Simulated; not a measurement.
## LiF (model cell, started as zinc blende): heat capacity C_V against temperature, fitted and tested on a withheld row

System: LiF (model cell, started as zinc blende), 1 Li and 1 F in the cell, space group F-43m. Cell as run: a = 3.048, b = 3.048, c = 3.048 Å, angles 60.0, 60.0, 60.0°, 2 atoms. From the study “LiF (model cell, started as zinc blende): from the cell to its phonons”.

Method: DFT PBEsol, scalar-relativistic, plane waves, PAW; PAW set soft_1. Settings shared by all rows: cutoff 420 eV, 8×8×8 k-mesh, 4×4×4 q-mesh, fixed occupations, PAW set soft 1. The program's warnings: phonon interpolation lacks quadrupole term. Without the field, the optical modes at Γ form one degenerate level at 432 cm⁻¹. With the macroscopic field of the longitudinal modes the top of the zone-centre spectrum lies at 658 cm⁻¹, against 432 cm⁻¹ without it. The starting cell was built on a prototype and not taken from a measurement, so the phase need not exist. These are harmonic frequencies at zero temperature: anharmonic shifts, linewidths and thermal expansion are left out.

Harmonic thermodynamic functions per atom, from the density of states. Interpolated from a 4×4×4 q mesh.

Results; the value marked ? is withheld:

```
temperature (K)  heat capacity C_V (J/mol-atom/K)
              0                              0.00
             50                              2.06
            100                              7.01
            200                             15.25
            300                             19.50
            400                             21.58
            500                                 ?
            600                             23.34
            700                             23.74
            800                             24.01
            900                             24.20
           1000                             24.34
```

**Question.** Choose a law, fit it, and give the withheld heat capacity C_V (temperature = 500 K).

**Law.** At high temperature the harmonic heat capacity approaches 3R as C_V = 3R (1 − Θ²/20T² + b/T⁴), a parabola in 1/T², with Θ the second-moment Debye temperature. Only rows above 0.85 × 3R are used. In symbols, C_V = c0 + c1 w + c2 w², w = 10⁴/T², with heat capacity C_V in J/mol-atom/K.

**Fit.** Least squares on 6 rows gives c0 = 24.9292, c1 = -60.3336 and c2 = 108.007.

```
temperature (K)         w  computed     fit  computed − fit
            400    0.0625     21.58  21.580           0.000
            600  0.027778     23.34  23.337           0.003
            700  0.020408     23.74  23.743          -0.003
            800  0.015625     24.01  24.013          -0.003
            900  0.012346     24.20  24.201          -0.001
           1000      0.01     24.34  24.337           0.003
```

The intercept, 24.93, stands against 3R = 24.94 J/(mol K). From the linear term, Θ = √(−20 × 10⁴ c1 / c0) = 696 K.

**Prediction.** At temperature = 500 K, w = 0.04, so the law predicts 22.689 J/mol-atom/K. The computed value is 22.69 J/mol-atom/K, within one unit of its last digit of the prediction. The row lies between fitted rows, so this is an interpolation. The miss is of the size of the rounding of the printed values.

The run (DFPT phonons, PBEsol, LiF, 2 atoms, k-mesh 8×8×8, cutoff 420 eV, q-mesh 4×4×4) took 21 s on 4 threads of Arm Neoverse V1, shared host.

[Logs are printed without paths, hosts, clocks, repeated set-up lines and the standing remarks that a program may print on its own settings, such as how far it seeks lower states.]

[Hosts, paths, dates, database ids (printed as entryN), source tags and the programs' standing remarks are cut or masked in the printed files.]
